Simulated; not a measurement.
# Force difference against the spacing of support functions in wurtzite SiC, size series (72 atoms)

The cell holds 72 atoms: 36 Si and 36 C. Its edges and angles: a = 9.228 Å, b = 9.228 Å, c = 10.096 Å, α = 90.0°, β = 90.0°, γ = 120.0°. It derives from SiC (wurtzite), repeated 3×3×2. Wurtzite SiC (a = 3.076 Å, c = 5.048 Å), 3 x 3 x 2 conventional cells; every coordinate displaced by a Gaussian of 0.08 Å.

Calculated with an electronic-structure code: Kohn-Sham DFT, PBE, PAW (set soft_2), localised support functions (medium), with the spacing typed; the reference is Kohn-Sham DFT, PBE, PAW (set soft_2), plane waves, cutoff 750 eV, Γ point, fixed occupations, with an r.m.s. force component of 2.61 eV/Å.

```
spacing (Å)  r.m.s. force difference (meV/Å)  time
      0.183                            0.111  61 s
      0.206                            0.123  48 s
      0.263                            0.625  32 s
      0.297                            3.525  33 s
      0.343                                ?     ?
      0.411                            49.53  24 s
```

Task: Fit a power law of the spacing to the rows given and interpolate to the withheld row.

**Working.**

A power law y = A x^b is a line in u = ln x and v = ln y.

| u = ln x | v = ln y |
| --- | --- |
| -1.69827 | -2.19823 |
| -1.57988 | -2.09557 |
| -1.33560 | -0.470004 |
| -1.21402 | 1.25988 |
| -0.889162 | 3.90254 |

With n = 5: mean u = -1.34339, mean v = 0.0797238, Σ(u − ū)² = 0.40499, Σ(u − ū)(v − v̄) = 3.2077. Slope b = 3.2077 / 0.40499 = 7.9204; intercept a = v̄ − b ū = 10.720.

At the withheld row u = -1.070, v = a + b u = 2.245, and y = exp(v).

Prediction at 0.343: 9.439 meV/Å. The run gave 21.19 meV/Å, so the fit is low by 12 meV/Å (55 % of the value).

The fitted exponent is 7.9. Between neighbouring rows, the withheld one included, the exponents are 0.87, 6.7, 14, 12 and 4.7, so one power law doesn't hold over the range: the values level off at a floor. Among the rows given, the largest relative miss of the fit is at 0.263, by 0.53 meV/Å (84 %).

Limits: The difference holds the reference's own basis error, which sets a floor under it.

Wall times in the study that this comes from, which may hold more runs than are used here (SiC, 72 atoms, k-mesh 1×1×1), all on 4 threads of Arm Neoverse V2, shared host:

| run | level | cutoff | runs | wall time |
| --- | --- | --- | --- | --- |
| SCF | PBE | 750 eV | 1 | 6.5 s |
| SCF (altered settings) | PBE, medium-accuracy support functions | 420 eV | 3 | 24 to 33 s each |
| SCF | PBE, medium-accuracy support functions | 420 eV | 3 | 32 to 61 s each |

[Logs are printed without paths, hosts, clocks, repeated set-up lines and the standing remarks that a program may print on its own settings, such as how far it seeks lower states.]

[Hosts, paths, dates, database ids (printed as entryN), source tags and the programs' standing remarks are cut or masked in the printed files.]
